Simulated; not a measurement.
# BeInCl3 (model cell, started as cubic perovskite with Be in the octahedra), mode at Γ of 289.1i cm⁻¹, pattern of space group no. 99: energy from the parent against largest atomic shift, fitted and tested on a withheld row

System: BeInCl3 (model cell, started as cubic perovskite with Be in the octahedra), mode at Γ of 289.1i cm⁻¹, pattern of space group no. 99, 1 In, 1 Be and 3 Cl in the cell. Cell as run: a = 4.586, b = 4.586, c = 4.586 Å, angles 90.0, 90.0, 90.0°, 5 atoms. From the study “BeInCl3 (model cell, started as cubic perovskite with Be in the octahedra): a soft mode frozen in”.

Method: DFT PBEsol, scalar-relativistic, plane waves, PAW; PAW set soft_1. Settings shared by all rows: cutoff 420 eV. Each path keeps the symmetry of its pattern, so a lower phase may lie along a pattern not tried. The starting cell was built on a prototype and not taken from a measurement, so the phase need not exist.

Computed values, one withheld:

```tsv
largest atomic shift (Å)	energy from the parent (meV/atom)
0	0.00
0.04	-0.50
0.08	-1.93
0.14	-5.33
0.22	-9.97
0.32	-8.23
0.45	?
```

Q: Fit the rows given and predict the energy from the parent at largest atomic shift = 0.45 Å.

**Law.** Measured from the parent, where it is zero, the energy is expanded in even powers of the amplitude, as for a mode whose two signs are alike. In symbols, E = c2 u² + c4 u⁴ + c6 u⁶, with energy from the parent in meV/atom.

**Fit.** Least squares on 5 rows gives c2 = -316.291, c4 = 2256.34 and c6 = 464.517.

```tsv
largest atomic shift (Å)	computed	fit	computed − fit
0.04	-0.50	-0.500	0.000
0.08	-1.93	-1.932	0.002
0.14	-5.33	-5.329	-0.001
0.22	-9.97	-9.970	0.000
0.32	-8.23	-8.230	0.000
```

The quadratic term is negative, so the parent is unstable along this mode; the fit's minimum lies at u = 0.262 Å, 10.9 meV/atom down.

**Prediction.** At largest atomic shift = 0.45 Å the law predicts 32.332 meV/atom. The computed value is 33.06 meV/atom, 0.728 above the prediction (2.3 % of it). The row lies beyond the fitted rows, so this is an extrapolation.

So the prediction fails: the law follows the fitted rows but not this one.

Measured cost of this study's runs, whether or not they are used above (PBEsol, BeInCl3, 5 atoms, cutoff 420 eV), all on 8 threads of Intel Xeon Platinum 8581C at 2.30GHz (Emerald Rapids), shared host:

| run | k-mesh | q-mesh | runs | wall time |
| --- | --- | --- | --- | --- |
| SCF | 4×4×4 | – | 1 | 0.31 s |
| cell relaxation | 6×6×6 | – | 2 | 0.7 to 1.4 s each |
| cell relaxation | 8×8×8 | – | 1 | 0.94 s |
| DFPT phonons | 8×8×8 | – | 1 | 18 s |
| DFPT phonons | 8×8×8 | 4×4×4 | 1 | 2.9 min |
| SCF | 8×8×8 | – | 7 | 0.47 to 1.4 s each |

[Logs are printed without paths, hosts, clocks, repeated set-up lines and the standing remarks that a program may print on its own settings, such as how far it seeks lower states.]

[Hosts, paths, dates, database ids (printed as entryN), source tags and the programs' standing remarks are cut or masked in the printed files.]
